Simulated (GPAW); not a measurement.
# Near-edge structure at the Ga K edge of zinc-blende (GaAs)₁₋ₓ(GaP)ₓ at x = 0.5

Aim: the Ga K edge in zinc-blende (GaAs)₁₋ₓ(GaP)ₓ at x = 0.5, one member of a composition series.

Program: GPAW 26.7.0. Level of theory: X-ray absorption from dipole matrix elements to empty bands, plane-wave PAW PBE. Results are calculated unless marked as measured.

**1. Set-up**

The cell holds 16 atoms: 8 Ga, 4 As and 4 P. Its edges and angles: a = 7.852 Å, b = 7.852 Å, c = 7.852 Å, α = 60.0°, β = 60.0°, γ = 60.0°. 16-atom zinc-blende cell, 4 of 8 As sites taken by P at random, lattice constants typed for the ends and interpolated (Vegard).

**2. Relaxation**

The cell was built by hand, so its atoms are relaxed first: near-edge features follow bond lengths closely.

relax.py

```python
import numpy as np
from ase import Atoms
from ase.parallel import parprint, paropen
from gpaw import GPAW, PW, FermiDirac, Mixer, MixerDif, setup_paths
from ase.optimize import BFGS

atoms = Atoms('GaAsGaPGaAsGaPGaPGaAsGaAsGaP',
    cell=[[0, 5.552, 5.552],
     [5.552, 0, 5.552],
     [5.552, 5.552, 0]],
    scaled_positions=[[0.00161, 0.000128, 0.00168],
     [0.122841, 0.127189, 0.125975],
     [0.996912, 0.999096, 0.501972],
     [0.123124, 0.129769, 0.622717],
     [0.000488, 0.498214, 0.996709],
     [0.12583, 0.626997, 0.12417],
     [0.002571, 0.501712, 0.502376],
     [0.126198, 0.624037, 0.625044],
     [0.500322, 0.002523, 0.999596],
     [0.621005, 0.131059, 0.125611],
     [0.498854, 0.995741, 0.501108],
     [0.627241, 0.125552, 0.627081],
     [0.498686, 0.498113, 0.99976],
     [0.625698, 0.62408, 0.125892],
     [0.499213, 0.501051, 0.498753],
     [0.624711, 0.625439, 0.622278]],
    pbc=True)
atoms.calc = GPAW(legacy_gpaw=True, mode=PW(400, force_complex_dtype=True), xc='PBE', setups={},
    kpts={'size': (3, 3, 3), 'gamma': True}, occupations=FermiDirac(0.08),
    charge=0, mixer=Mixer(0.1, 5, 50), maxiter=150,
    convergence={'density': 0.0001, 'eigenstates': 1e-6}, txt='relax.txt')
steps = []
opt = BFGS(atoms, logfile='-')
opt.attach(lambda: steps.append([atoms.get_potential_energy(), float(np.linalg.norm(atoms.get_forces(), axis=1).max())]))
done = opt.run(fmax=0.05, steps=30)
out = dict(done=bool(done), steps=steps, frac=atoms.get_scaled_positions().tolist())
import json
with paropen('out.json', 'w') as f:
    json.dump(out, f)
```

Command:

```bash
OMP_NUM_THREADS=1 mpirun -n 4 gpaw python relax.py
```

Numbers of over 12 decimals in the logs are rounded to 6 here.

Log:

```text
Input parameters:
  convergence: {density: 0.0001,
                eigenstates: 1e-06}
  kpts: {gamma: True,
         size: (3, 3, 3)}
  maxiter: 150
  mixer: {backend: pulay,
          beta: 0.1,
          method: separate,
          nmaxold: 5,
          weight: 50}
  mode: {ecut: 400.0,
         force_complex_dtype: True,
         name: pw}
  occupations: {fixmagmom: False,
                name: fermi-dirac,
[...]
No difference between direct/indirect transitions

Forces in eV/Ang:
[...]
14 Ga    0.00531    0.01542   -0.00766
 15 P     0.01287   -0.00621   -0.00263
Step     Time          Energy          fmax
BFGS:    0 02:08:00      -68.614362        1.130781
BFGS:    1 02:08:18      -68.686978        0.865338
BFGS:    2 02:08:39      -68.784099        0.138966
BFGS:    3 02:08:50      -68.785655        0.112470
BFGS:    4 02:09:05      -68.788349        0.029648
[key lines of the parts left out:]
Converged after 8 iterations.
Dipole moment: (-24.023635, -23.607009, -25.919835) |e|*Ang
Free energy:    -68.788349
Fermi level: 5.58522
```

Run time: 1.7 min. Hardware: 4 MPI ranks of Arm Neoverse V2, shared host; peak memory 0.32 GiB; 6.8 min of CPU time.

In 4 steps the energy fell by 174 meV (energies extrapolated to zero smearing) and the largest force to 0.030 eV/Å. Atom 1 (Ga; the text counts from 1, the script from 0) is among those that moved most, by 0.07 Å.

**3. Ground state of the crystal**

The ground state comes first: it tells whether the system has a gap, which decides how the excited electron is treated.

scf.py

```python
import numpy as np
from ase import Atoms
from ase.parallel import parprint, paropen
from gpaw import GPAW, PW, FermiDirac, Mixer, MixerDif, setup_paths
from gpaw.test import gen
setup_paths.insert(0, '.')
gen('Ga', name='nch1s', xcname='PBE', corehole=(1, 0, 0), write_xml=True)
from gpaw.mpi import world
world.barrier()

atoms = Atoms('GaAsGaPGaAsGaPGaPGaAsGaAsGaP',
    cell=[[0, 5.552, 5.552],
     [5.552, 0, 5.552],
     [5.552, 5.552, 0]],
    scaled_positions=[[0.9951905, 0.0056445, 0.9952219],
     [0.1245443, 0.1249797, 0.1262463],
     [0.0030991, 0.9963077, 0.5061038],
     [0.1241699, 0.1266312, 0.6249786],
     [0.0021608, 0.5025249, 0.9930223],
     [0.1240792, 0.6264598, 0.1249495],
     [0.9982409, 0.4991085, 0.5061945],
     [0.1259828, 0.6257078, 0.6244321],
     [0.502531, 0.0034898, 0.0029881],
     [0.6246381, 0.1262508, 0.126454],
     [0.4963951, 0.9971479, 0.4993291],
     [0.6239915, 0.1246973, 0.625543],
     [0.5032835, 0.4968627, 0.9941096],
     [0.6244698, 0.6257238, 0.1239604],
     [0.4967274, 0.5040973, 0.5033741],
     [0.6258348, 0.6249861, 0.6238586]],
    pbc=True)
atoms.calc = calc = GPAW(legacy_gpaw=True, mode=PW(400, force_complex_dtype=True), xc='PBE', setups={0: 'nch1s'},
    kpts={'size': (3, 3, 3), 'gamma': True}, occupations=FermiDirac(0.05),
    charge=0, mixer=Mixer(0.1, 5, 50), maxiter=150,
    convergence={'density': 0.0001, 'eigenstates': 1e-6}, txt='scf.txt')
energy = atoms.get_potential_energy() + calc.get_reference_energy()
ef = calc.get_fermi_level()
out = dict(energy=energy, fermi=ef, forces=atoms.get_forces().tolist())
parprint(f'all-electron energy {energy:.4f} eV, Fermi level {ef:.4f} eV')
ev = np.array([[calc.get_eigenvalues(k, s) for k in range(len(calc.get_ibz_k_points()))] for s in range(calc.get_number_of_spins())])
out['homo'], out['lumo'], out['counts'] = ev[ev < ef].max(), ev[ev > ef].min(), sorted(set((ev < ef).sum((0, 2)).tolist()))
out['filled'] = (ev[:, 0] < ef).sum(1).tolist()
import json
with paropen('out.json', 'w') as f:
    json.dump(out, f)
```

Command:

```bash
OMP_NUM_THREADS=1 mpirun -n 4 gpaw python scf.py
```

Log:

```text
Input parameters:
  convergence: {density: 0.0001,
                eigenstates: 1e-06}
  kpts: {gamma: True,
         size: (3, 3, 3)}
  maxiter: 150
  mixer: {backend: pulay,
          beta: 0.1,
          method: separate,
          nmaxold: 5,
          weight: 50}
  mode: {ecut: 400.0,
         force_complex_dtype: True,
         name: pw}
  occupations: {fixmagmom: False,
                name: fermi-dirac,
                width: 0.05}
  setups: {0: nch1s}
  xc: PBE

Initialize ...

[... PAW data sets ...]

Reference energy: -706300.922005  # eV

Spin-paired calculation

[... convergence settings ...]
Symmetries present (total): 1
  [... symmetry matrices ...]

27 k-points: 3 x 3 x 3 Monkhorst-Pack grid
14 k-points in the irreducible part of the Brillouin zone
       k-points in crystal coordinates                weights
   0:     0.00000000    0.00000000    0.00000000          1/27
   1:     0.00000000    0.00000000    0.33333333          2/27
   2:     0.00000000    0.33333333   -0.33333333          2/27
   3:     0.00000000    0.33333333    0.00000000          2/27
   4:     0.00000000    0.33333333    0.33333333          2/27
   5:     0.33333333   -0.33333333   -0.33333333          2/27
   6:     0.33333333   -0.33333333    0.00000000          2/27
   7:     0.33333333   -0.33333333    0.33333333          2/27
   8:     0.33333333    0.00000000   -0.33333333          2/27
   9:     0.33333333    0.00000000    0.00000000          2/27
          ...
  13:     0.33333333    0.33333333    0.33333333          2/27

Wave functions: Plane wave expansion
  Cutoff energy: 400.000 eV
  Number of coefficients (min, max): 6177, 6253
  Pulay-stress correction: 0.000000 eV/Ang^3 (de/decut=0.000000)
  Using FFTW library
  Wavefunction extrapolation:
    Improved wavefunction reuse through dual PAW basis

Occupation numbers: Fermi-Dirac:
  width: 0.0500  # eV

Eigensolver
   Davidson(niter=2)

Densities:
  Coarse grid: 40*40*40 grid
  Fine grid: 80*80*80 grid
  Total Charge: 0.000000

Density mixing:
  Method: separate
  Backend: pulay
  Linear mixing parameter: 0.1
  old densities: 5
  Width of damping distribution: 1.1
  Damping of long wavelength oscillations: 50

[... Hamiltonian set-up ...]
Number of atoms: 16
Number of atomic orbitals: 64
Number of bands in calculation: 43
Number of valence electrons: 64
Bands to converge: occupied

... initialized

Initializing position-dependent things.

Density initialized from atomic densities
Creating initial wave functions:
  43 bands from LCAO basis set

                         Ga

                          Ga  Ga
                           P   Ga
                   As
                       Ga
                    As
                            Ga
            P             P   Ga
                 As
        Ga
                   P
          As

Atomic positions and initial magnetic moments

Positions:
   0 Ga     5.556810   11.050770    5.556636    ( 0.0000,  0.0000,  0.0000)
   1 As     1.394807    1.392389    1.385357    ( 0.0000,  0.0000,  0.0000)
   2 Ga     8.341389    2.827095    5.548707    ( 0.0000,  0.0000,  0.0000)
   3 P      4.172938    4.159272    1.392448    ( 0.0000,  0.0000,  0.0000)
   4 Ga     8.303278    5.525257    2.802015    ( 0.0000,  0.0000,  0.0000)
   5 As     4.171824    1.382607    4.166993    ( 0.0000,  0.0000,  0.0000)
   6 Ga     5.581442    8.352625    8.313284    ( 0.0000,  0.0000,  0.0000)
[...]
13 As     4.162247    4.155284    6.941075    ( 0.0000,  0.0000,  0.0000)
  14 Ga     5.593481    5.552564    5.556579    ( 0.0000,  0.0000,  0.0000)
  15 P      6.933586    6.938298    6.944558    ( 0.0000,  0.0000,  0.0000)

Unit cell:
           periodic     x           y           z      points  spacing
  1. axis:    yes    0.000000    5.552000    5.552000    40     0.1603
  2. axis:    yes    5.552000    0.000000    5.552000    40     0.1603
  3. axis:    yes    5.552000    5.552000    0.000000    40     0.1603

  Lengths:   7.851714   7.851714   7.851714
  Angles:   60.000000  60.000000  60.000000

Effective grid spacing dv^(1/3) = 0.1749

iter:   1   -69.832858
iter:   2   -69.464533   -1.82  -0.83
iter:   3   -68.858176   -1.52  -0.89
iter:   4   -68.811808   -2.94  -1.34
iter:   5   -68.820564   -2.39  -1.43
iter:   6   -68.816791c  -2.72  -1.98
iter:   7   -68.793188c  -3.85  -1.89
iter:   8   -68.787908c  -3.90  -2.22
iter:   9   -68.789036c  -4.72  -2.65
iter:  10   -68.788105c  -4.08  -2.56
iter:  11   -68.787603c  -5.31  -2.80
iter:  12   -68.787591c  -6.01c -3.40
iter:  13   -68.787627c  -5.92  -3.55
iter:  14   -68.787595c  -6.31c -3.39
iter:  15   -68.787596c  -7.26c -4.02c

Converged after 15 iterations.

Dipole moment: (-24.023548, -23.607295, -25.919720) |e|*Ang

Energy contributions relative to reference atoms: (reference = -706300.922005)

Kinetic:       +206.615649
Potential:     -181.801583
External:        +0.000000
XC:             -93.721072
Entropy (-ST):   -0.000002
Local:           +0.119412
SIC:             +0.000000
--------------------------
Free energy:    -68.787597
Extrapolated:   -68.787596

Showing only first 2 kpts
 Kpt  Band  Eigenvalues  Occupancy
  0    30      4.99771    1.99998
  0    31      5.00635    1.99998
  0    32      6.11749    0.00004
  0    33      6.27806    0.00000

  1    30      4.63777    2.00000
  1    31      4.64378    2.00000
  1    32      6.50216    0.00000
  1    33      6.79919    0.00000

Fermi level: 5.58061

Gap: 1.111 eV
Transition (v -> c):
  (s=0, k=0, n=31, [0.00, 0.00, 0.00]) -> (s=0, k=0, n=32, [0.00, 0.00, 0.00])
No difference between direct/indirect transitions

Forces in eV/Ang:
  0 Ga   -0.00023    0.01361    0.00432
  1 As   -0.00624    0.00517   -0.01028
  2 Ga   -0.00931   -0.01475    0.01097
  3 P    -0.00316    0.00821    0.00335
  4 Ga    0.01670    0.01285    0.01554
  5 As   -0.00482    0.01425   -0.00895
  6 Ga   -0.01501   -0.01302   -0.00197
[...]
13 As   -0.00190    0.00063   -0.01354
 14 Ga    0.00522    0.01588   -0.00713
 15 P     0.01173   -0.00510   -0.00282
Scalar-relativistic atomic PBE calculation for Ga (Gallium, Z=31)
Core hole in 1s state (1s occupation: 2.0)
600 radial gridpoints.
|------------------------------------------------|
|------------------------------------------------|
[... the atom generator's iteration count ...]

Energy contributions:
-------------------------
Kinetic:    +1975.818718
XC:           -75.460039
Potential:  -3843.834555
-------------------------
Total:      -1943.475875

state      eigenvalue         ekin         rmax
-----------------------------------------------
1s^2.0 :  -375.738345   483.145156        0.032
2s^2.0 :   -46.372143    92.242833        0.182
2p^6.0 :   -40.383279    89.841965        0.146
3s^2.0 :    -5.441135    20.702678        0.565
3p^6.0 :    -3.633356    18.380252        0.567
3d^10.0:    -0.703962    12.956549        0.533
4s^2.0 :    -0.328732     1.921093        1.895
4p^1.0 :    -0.094810     0.896399        2.539
-----------------------------------------------
(units: Bohr and Hartree)

Generating PAW setup
Kinetic energy of the core from tauc = 1991.443120
Cutoffs:
rc(s)=2.200
rc(p)=2.200
rc(d)=2.200
rc(vbar)=1.980
rc(comp)=2.200
rc(nct)=2.200

Kinetic energy of the core states: 1971.080133
Charge: 0.0
Core electrons: 28.0
Valence electrons: 3.0
Pseudo-core charge: 1.922205
Shape function alpha=2.066
Pseudo-electron charge 5.203998
state    eigenvalue         norm
--------------------------------
4s(2) :    -0.328732     1.135119
*s    :     0.671268
4p(1) :    -0.094810     1.011555
*p    :     0.905190
*d    :     0.000000
--------------------------------

Diagonalizing with gridspacing h=0.050

state   all-electron     PAW
-------------------------------
4s:      -0.328732    -0.328886
4p:      -0.094810    -0.094897
*d:                    0.028969
*f:                    0.063419
-------------------------------
all-electron energy -706369.7096 eV, Fermi level 5.5806 eV
```

Elapsed: 32 s, on 4 MPI ranks; peak memory 0.32 GiB; 2.1 min of CPU time.

The mesh shows a gap of 1.11 eV. The excited electron is kept all the same, so that all members of the series, with or without a gap, are treated alike.

**4. Reference energy of the cell**

The photon energy needs a difference of total energies, so the cell and mesh of the coming hole run are first run without a hole.

Changes to scf.py since step 3:

```diff
@@ -32,3 +32,3 @@
 atoms.calc = calc = GPAW(legacy_gpaw=True, mode=PW(400, force_complex_dtype=True), xc='PBE', setups={0: 'nch1s'},
-    kpts={'size': (3, 3, 3), 'gamma': True}, occupations=FermiDirac(0.05),
+    kpts={'size': (3, 3, 3), 'gamma': True}, occupations=FermiDirac(0.02),
     charge=0, mixer=Mixer(0.1, 5, 50), maxiter=150,
```

Log:

```text
Input parameters:
  convergence: {density: 0.0001,
                eigenstates: 1e-06}
  kpts: {gamma: True,
         size: (3, 3, 3)}
  maxiter: 150
  mixer: {backend: pulay,
          beta: 0.1,
          method: separate,
          nmaxold: 5,
          weight: 50}
  mode: {ecut: 400.0,
         force_complex_dtype: True,
         name: pw}
  occupations: {fixmagmom: False,
                name: fermi-dirac,
[...]
4s(2) :    -0.328732     1.135119
*s    :     0.671268
4p(1) :    -0.094810     1.011555
*p    :     0.905190
*d    :     0.000000
--------------------------------

Diagonalizing with gridspacing h=0.050

state   all-electron     PAW
-------------------------------
4s:      -0.328732    -0.328886
4p:      -0.094810    -0.094897
*d:                    0.028969
*f:                    0.063419
-------------------------------
all-electron energy -706369.7096 eV, Fermi level 5.4925 eV
[key lines of the parts left out:]
Converged after 15 iterations.
Dipole moment: (-24.023547, -23.607294, -25.919719) |e|*Ang
Free energy:    -68.787597
Fermi level: 5.49250
```

The job ended after 32 s (4 MPI ranks; peak memory 0.32 GiB; 2.1 min of CPU time).

Reference energy: -706369.710 eV with the cores included.

(Continued in part 2 of 2.)

[Banner, clock and machine lines of the logs are left out without a mark of their own.]

[Logs are printed without paths, hosts, clocks, repeated set-up lines and the standing remarks that a program may print on its own settings, such as how far it seeks lower states.]

[Hosts, paths, dates, database ids (printed as entryN), source tags and the programs' standing remarks are cut or masked in the printed files.]

[Lists of maxima count a maximum above −3 eV only where it reaches 4 % of the highest in the window and stands out from its surroundings by 2 % of it (1.5 % where it reaches 55 %); shoulders and weaker maxima are passed over, and of the rest the first, up to two pre-edge ones and the few strongest are named.]
